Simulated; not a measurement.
## 1T-CaI2 monolayer in a perpendicular field

Aim: how the 1T-CaI2 monolayer screens a field along its normal, and what the field does to its bands. A positive field points along +c.

Program: an electronic-structure code. Level of theory: plane-wave DFT, PBE-D3(BJ), built-in PAW. Results are calculated unless marked as measured.

Report form: the programs' logs are mostly left out.

### Step 1. The structure

The cell holds 3 atoms: 2 I and 1 Ca. Cell: a = 4.550 Å, b = 4.550 Å, c = 37.424 Å, α = 90.0°, β = 90.0°, γ = 120.0°. Vacuum lies along c.

### Step 2. Relaxation

The starting cell is a guess, so the in-plane lattice and the atoms are relaxed first, with the slab cut off from its images along the normal.

Input file input.yaml:

```yaml
crystal:
  lattice:
    - [4.55, 0.0, 0.0]
    - [-2.275, 3.9404155872, 0.0]
    - [0.0, 0.0, 37.4235946791]
  atoms:
    - { symbol: I, position: [0.6666666667, 0.3333333333, 0.4569309856] }
    - { symbol: Ca, position: [0.0, 0.0, 0.5] }
    - { symbol: I, position: [0.3333333333, 0.6666666667, 0.5430690144] }
  periodic: [true, true, false]
kpoints:
  mp_grid: { grid: [12, 12, 1] }
hamiltonian:
  xc: pbe
  dispersion: d3bj
scf:
  occupations: { method: fermi_dirac, width: 0.05 }
  convergence: { dr2_threshold: 1.0e-09 }
relax:
  f_tol: 0.004
  max_steps: 90
  cell: {}
output:
  write_potential: true
  write_density: true
  volumetric_format: npy
```

Command:

```
> dft run input.yaml --threads 2 --pin off --max-ram 3072MiB --backend cpu --events-out ev --progress --plain --runs-dir out
```

Elapsed: 3.4 min, on 2 threads of Intel Xeon at 2.50GHz (Skylake/Cascade Lake), shared host; peak memory 0.91 GiB; 4.7 min of CPU time.

The steps of the relaxation:

```
step  energy less that of the first step (eV)  largest force component (eV/Å)  volume (Å³)
   1                                   0.0000                          0.4672       670.96
   2                                  -0.0572                          0.1753       660.17
   3                                  -0.0681                          0.0250       656.67
   4                                  -0.0713                          0.0168       649.83
   5                                  -0.0733                          0.0199       640.42
   6                                  -0.0734                          0.0014       639.11
  7*                                  -0.0730                          0.0014       639.11
```

Relaxation steps marked * repeat the geometry before them on a plane-wave basis chosen anew for their cell, so energy and pressure can jump there.

Forces are held to the 12 operations that the run works with; a distortion that breaks them can't arise in this run.

```
cell as run  before  after  change
      a (Å)   4.550  4.441  -2.4 %
      b (Å)   4.550  4.441  -2.4 %
```

The atoms that moved most (Å, along periodic axes as changes of fractional coordinates times the final cell, across vacuum about the mean position):

```
atom     dx     dy      dz  length
  I1  0.000  0.000  -0.177   0.177
  I3  0.000  0.000   0.177   0.177
```

Final coordinates:

```xyz
3
Lattice="4.4407 0.0000 0.0000 -2.2203 3.8457 0.0000 0.0000 0.0000 37.4236" Properties=species:S:1:pos:R:3
I     2.2203    1.2819   16.9225
Ca    0.0000    0.0000   18.7118
I     0.0000    2.5638   20.5011
```

This step gave:

```
gap on the k-mesh : 3.786 eV
```

The lattice constant a goes from 4.550 to 4.441 Å.

### Step 3. Atoms held, field 0, start network

A sawtooth potential applies the field, turning back in the middle of the vacuum. With the dipole correction the typed value is the field outside the slab. The induced dipole is small, so the SCF threshold is tight.

The cell differs from the one that the last finished run ended in (c 37.424 → 21.579 Å).

Input file input.yaml:

```yaml
crystal:
  lattice:
    - [4.4406698225, 0.0, 0.0]
    - [-2.2203349113, 3.8457328761, 0.0]
    - [0.0, 0.0, 21.5785117737]
  atoms:
    - { symbol: I, position: [0.6666666667, 0.3333333333, 0.41708159] }
    - { symbol: Ca, position: [0.0, 0.0, 0.5] }
    - { symbol: I, position: [0.3333333333, 0.6666666667, 0.58291841] }
kpoints:
  mp_grid: { grid: [12, 12, 1] }
  band_path:
    path: [[0, 0, 0], [0.5, 0, 0], [0.33333333, 0.33333333, 0], [0, 0, 0]]
    npoints: 16
hamiltonian:
  xc: pbe
  dispersion: d3bj
scf:
  occupations: { method: fermi_dirac, width: 0.02585 }
  convergence: { dr2_threshold: 1.0e-10 }
efield:
  axis: 3
  dipole_correction: true
  ramp_position: 0.97
  ramp_width: 0.06
  amplitude: 0
output:
  dos: { projected: true, e_range: [-6, 5] }
  write_potential: true
  write_density: true
  volumetric_format: npy
  elf: true
```

The job ended after 51 s (2 threads; peak memory 0.65 GiB; 71 s of CPU time).

This step gave:

```yaml
dipole_along_the_normal: -2.05e-7 e·Å
gap_along_the_path: 3.786 eV
smallest_direct_gap_along_the_path: 4.430 eV
ionisation_energy_upper_face: 6.637 eV
electron_affinity_upper_face: 2.852 eV
gap_the_smaller_of_path_and_mesh: 3.786 eV
```

Running mean over a fixed 2.7 Å (it still follows the layers) of the planar mean; the ramp of the sawtooth is left out. Table of electron's electrostatic potential energy less the Fermi level by z:

z (Å), electron's electrostatic potential energy less the Fermi level (eV) and a bar from the least value:
```
      3.0       4.75 ##############################
      3.5       4.75 ##############################
      4.0       4.75 ##############################
      4.5       4.75 ##############################
      5.0       4.75 ##############################
      5.5       4.74 ##############################
      6.0       4.70 ##############################
      6.5       4.55 #############################
      7.0       3.92 ###########################
      7.5       2.89 #######################
      8.0       1.77 ###################
      8.5       0.48 ###############
      9.0      -0.84 ##########
      9.5      -2.43 ####
     10.0      -3.28 #
     10.5      -3.54 
     11.0      -3.57 
     11.5      -3.34 #
     12.0      -2.62 ###
     12.5      -1.08 #########
     13.0       0.28 ##############
     13.5       1.57 ###################
     14.0       2.72 #######################
     14.5       3.77 ##########################
     15.0       4.49 #############################
     15.5       4.69 ##############################
     16.0       4.74 ##############################
     16.5       4.75 ##############################
     17.0       4.75 ##############################
     17.5       4.75 ##############################
     18.0       4.75 ##############################
     18.5       4.75 ##############################
```

The density of states has structure finer than the step of the table below, so its rows give means over 0.2 eV, whole bins alone (the curve runs from -6 to 3.21 eV). Peaks (eV: height): -3.88: 9.12, -3.74: 9.67, -2.99: 10.1, -2.83: 13.8, -2.61: 16.3, -2.55: 16.2, 3.18: 9.27.

Table of density of states by energy, zero at the Fermi level of the run, which the smearing sets inside the gap; means over each step:

```
energy (eV)  density of states (states/eV a cell)
       -4.4                                     0
       -4.2                                 0.849
       -4.0                                  3.27
       -3.8                                  6.72
       -3.6                                  5.35
       -3.4                                  2.06
       -3.2                                  1.94
       -3.0                                  5.97
       -2.8                                  8.86
       -2.6                                  12.9
       -2.4                                  6.12
       -2.2                                  4.85
       -2.0                                  1.40
       -1.8                                0.0394
       -1.6                                     0
       -1.4                                     0
       -1.2                                     0
       -1.0                                     0
       -0.8                                     0
       -0.6                                     0
       -0.4                                     0
       -0.2                                     0
        0.0                                     0
        0.2                                     0
        0.4                                     0
        0.6                                     0
        0.8                                     0
        1.0                                     0
        1.2                                     0
        1.4                                     0
        1.6                                     0
        1.8                                0.0205
        2.0                                  1.64
        2.2                                  2.04
        2.4                                  2.67
        2.6                                  2.45
        2.8                                  3.16
        3.0                                  3.41
```

Projected DOS per atom over height of the atomic layer and energy from the Fermi level. Layers: I Ca I from below.

Values in states/eV, 22 rows by 3 columns, each cell a mean:
```
0.04 0.10 0.04
0.02 0.03 0.02
0.01 0.02 0.01
0.00 0.00 0.00
0.00 0.00 0.00
0.00 0.00 0.00
0.00 0.00 0.00
0.00 0.00 0.00
0.00 0.00 0.00
0.00 0.00 0.00
0.00 0.00 0.00
0.00 0.00 0.00
1.08 0.01 1.08
4.20 0.03 4.19
3.90 0.05 3.90
0.99 0.02 0.99
2.70 0.45 2.70
0.73 0.27 0.73
0.00 0.00 0.00
0.00 0.00 0.00
0.00 0.00 0.00
0.00 0.00 0.00
```
Columns: height of the atomic layer (Å) from 9 to 12.6; rows upwards: energy from the Fermi level (eV) from -5.96 to 3.13.

The electronic bands at the labelled points (eV, zero at the Fermi level of the run, which the smearing sets inside the gap):

```
  point  band 19  band 20  band 21  band 22  band 23  band 24  band 25  band 26
      Γ    -2.52    -2.35    -1.89    -1.89     2.67     2.75     2.75     3.03
halfway    -2.91    -2.59    -2.25    -2.22     2.25     3.20     3.27     3.54
      M    -2.73    -2.70    -2.59    -2.56     1.90     3.64     3.76     4.01
halfway    -3.02    -2.79    -2.72    -2.63     2.35     3.51     3.52     4.00
      K    -3.56    -3.02    -2.67    -2.67     3.07     3.20     3.20     4.12
halfway    -2.99    -2.72    -2.40    -2.28     2.60     2.73     3.58     3.66
      Γ    -2.52    -2.35    -1.89    -1.89     2.67     2.75     2.75     3.03
```

ELF in the ca plane at fractional y = 0.000, with atoms of Ca within 0.2 Å of it. It is the smooth field of the valence electrons, not physical close to the nuclei.

Ten even steps from '0' (0.00) to '9' (0.85), each cell a mean:
```
00000000000000000000005999960000000000000000
00000000000000000011102799720111000000000000
00000000000000001245531133113554310000000000
00000000000000024678874100147887642000000000
00000000000000135788887311378888763100000000
00000000000000246888887411478888864200000000
00000000000000246888887411478888864200000000
00000000000000125688886200268888753100000000
00000000000000012456652011025666421000000000
00000000000000000123311477411232100000000000
00000000000000000000004999940000000000000000
00000000000000000000006999960000000000000000
```
Columns run along c (16.0 Å, from fractional 0.09 to 0.83 of the cell), rows up along a (4.4 Å). Atoms in or near the plane, at fractional coordinates: Ca at (0.50, 0.00).

Electrostatic potential energy in the ca plane at fractional y = 0.000, with atoms of Ca within 0.2 Å of it. With pseudopotentials it is smooth inside the atoms' cores, unlike the true potential.

Ten even steps from '0' (-23 eV) to '9' (3 eV), each cell a mean:
```
99999999999999999999873000027899999999999999
99999999999999999999875100157899999999999999
99999999999999999999887644578899999999999999
99999999999999999998888777788889999999999999
99999999999999999988888888888888999999999999
99999999999999999987788999988778999999999999
99999999999999999988788899988778999999999999
99999999999999999998888888888889999999999999
99999999999999999999888766778899999999999999
99999999999999999999886311368899999999999999
99999999999999999999874000047899999999999999
99999999999999999999872000026899999999999999
```
Columns run along c (16.0 Å, from fractional 0.09 to 0.83 of the cell; values clipped at the 3rd and 97th percentile), rows up along a (4.4 Å). Atoms in or near the plane, at fractional coordinates: Ca at (0.50, 0.00).

Valence density in the ca plane at fractional y = 0.000, with atoms of Ca within 0.2 Å of it. It is the smooth field of the valence electrons, not physical close to the nuclei.

Ten steps, logarithmic in the rise over the least value, from '0' (0.0 e/Å³) to '9' (6.2 e/Å³), each cell a mean:
```
00000000000000000000014899841000000000000000
00000000000000000001113577631110000000000000
00000000000000000011112344321111000000000000
00000000000000000122222111122222100000000000
00000000000000001123332111123332110000000000
00000000000000001233332111123333210000000000
00000000000000001223332111123332210000000000
00000000000000000122322111122322100000000000
00000000000000000112222222222221100000000000
00000000000000000011112456421111000000000000
00000000000000000000114788741100000000000000
00000000000000000000015899851000000000000000
```
Columns run along c (16.0 Å, from fractional 0.09 to 0.83 of the cell), rows up along a (4.4 Å). Atoms in or near the plane, at fractional coordinates: Ca at (0.50, 0.00).

The gap is 3.79 eV, with the valence edge 6.64 eV and the conduction edge 2.85 eV under the upper vacuum level. Spin-orbit coupling, left out in this run, matters for the bands of elements this heavy.

### Step 4. Atoms held, field 0.1 V/Å

Changes to input.yaml since step 3:

```diff
@@ -23,7 +23,6 @@
   dipole_correction: true
-  ramp_position: 0.97
-  ramp_width: 0.06
-  amplitude: 0
+  ramp_position: 0.9578
+  ramp_width: 0.0843
+  amplitude: 0.1
 output:
-  dos: { projected: true, e_range: [-6, 5] }
   write_potential: true
@@ -31,2 +30 @@
   volumetric_format: npy
-  elf: true
```

The job ended after 48 s (2 threads; peak memory 0.61 GiB; 72 s of CPU time).

The dipole is 0.0488 e·Å, and the gap 3.784 eV.

### Step 5. Single point, field -0.1 V/Å

Changes to input.yaml since step 4:

```diff
@@ -25,3 +25,3 @@
   ramp_width: 0.0843
-  amplitude: 0.1
+  amplitude: -0.1
 output:
```

It took 46 s on 2 threads; peak memory 0.6 GiB; 72 s of CPU time.

The dipole is -0.0488 e·Å, and the gap 3.784 eV.

### Step 6. Response, atoms held

This step: plane-wave DFT, PBE-D3(BJ), built-in PAW; response to a field along the normal, atoms held.

The dipoles give the slope, and the difference of two potentials shows where the field is screened.

Numbers from this step:

* equivalent conductor thickness p/(ε₀AE): 5.174 Å
* distance between the outer atoms: 3.579 Å

Table of dipole of the cell by applied field:

```
applied field (V/Å)  dipole of the cell (e·Å)
            -0.1000                   -0.0488
             0.0000                   -2.0e-7
             0.1000                    0.0488
```

Local field over the applied field, running mean. From the potentials at -0.1 and 0.1 V/Å; running mean over 2.5 Å. Local field over applied field against z:

z (Å), local field over applied field and a bar from the least value:
```
     4.03      1.000 ##############################
     4.46      0.999 ##############################
     4.75      0.998 ##############################
     5.18      0.994 ##############################
     5.47      0.988 ##############################
     5.90      0.970 #############################
     6.19      0.947 ############################
     6.62      0.884 ##########################
     6.91      0.817 #######################
     7.34      0.690 ###################
     7.62      0.595 ###############
     8.06      0.449 ##########
     8.34      0.358 ######
     8.78      0.247 ##
     9.21      0.191 
     9.49      0.185 
     9.93      0.201 #
    10.21      0.216 #
    10.65      0.229 ##
    10.93      0.229 ##
    11.36      0.216 #
    11.65      0.201 #
    12.08      0.185 
    12.37      0.191 
    12.80      0.247 ##
    13.23      0.358 ######
    13.52      0.449 ##########
    13.95      0.595 ###############
    14.24      0.690 ###################
    14.67      0.817 #######################
    14.96      0.884 ##########################
    15.39      0.947 ############################
    15.68      0.970 #############################
    16.11      0.988 ##############################
    16.40      0.994 ##############################
    16.83      0.998 ##############################
    17.12      0.999 ##############################
    17.55      1.000 ##############################
```

Electrons, planar mean, per unit field. Induced electron density against z:

```
z (Å)  induced electron density (e/Å³ per V/Å)
  4.5                                   4.8e-6
  5.0                                   1.6e-5
  5.5                                   5.4e-5
  6.0                                   1.7e-4
  6.5                                   4.9e-4
  7.0                                  0.00126
  7.5                                  0.00264
  8.0                                  0.00326
  8.5                                  0.00151
  9.0                                   6.0e-4
  9.5                                  -3.5e-4
 10.0                                 -0.00153
 10.5                                  -7.8e-4
 11.0                                   5.6e-4
 11.5                                  0.00159
 12.0                                   4.9e-4
 12.5                                  -3.1e-4
 13.0                                 -0.00141
 13.5                                 -0.00311
 14.0                                 -0.00286
 14.5                                 -0.00144
 15.0                                  -5.7e-4
 15.5                                  -2.0e-4
 16.0                                  -6.5e-5
 16.5                                  -2.0e-5
 17.0                                  -5.8e-6
 17.5                                  -1.7e-6
```

The smaller of the gaps on the path and on the k-mesh, counted as 0 under 0.03 eV; in a wide-gap layer a fall can come from a state in the tilted vacuum. The gap stays at 3.78 eV for applied field from -0.1 to 0.1 V/Å.

By hand: between -0.1 and 0.1 V/Å the dipole changes by 0.09767 e·Å, a slope of 0.4883 e·Å²/V. A perfect conductor of thickness t has p = ε₀AEt, so t = 180.95 × 0.4883 / 17.078 = 5.17 Å (e/ε₀ = 180.95 V·Å, A in Å²).

The induced dipole is that of a conductor 5.17 Å thick.

### Step 7. Summary of results

- gap without field: 3.79 eV
- ionisation energy, upper face: 6.64 eV
- electron affinity, upper face: 2.85 eV
- equivalent conductor thickness, atoms held: 5.17 Å

What this shows: The induced dipole equals that of a perfect conductor 5.17 Å thick, while the outer atoms lie 3.58 Å apart; an out-of-plane ε follows only once a thickness t is chosen, by 1 − 1/ε = 5.17 Å / t. The gap stays within 0.01 eV of 3.79 eV over the fields run, up to 0.1 V/Å in size. Semilocal functionals give gaps that are too small, and excitons are not included. Spin-orbit coupling is left out, which matters for the bands of elements this heavy.

[Logs are printed without paths, hosts, clocks, repeated set-up lines and the standing remarks that a program may print on its own settings, such as how far it seeks lower states.]

[Hosts, paths, dates, database ids (printed as entryN), source tags and the programs' standing remarks are cut or masked in the printed files.]

[Maps of the electrostatic potential energy from the program leave out the sawtooth potential of an applied field or a dipole correction, so their vacuum need not be flat; planar profiles and work functions include it.]

[The density of states shown here was stored with 400 of the rows of the run's finer table, so its peaks can read low, often by over a quarter, or be missed, and its means over a window can be off by a tenth or more.]
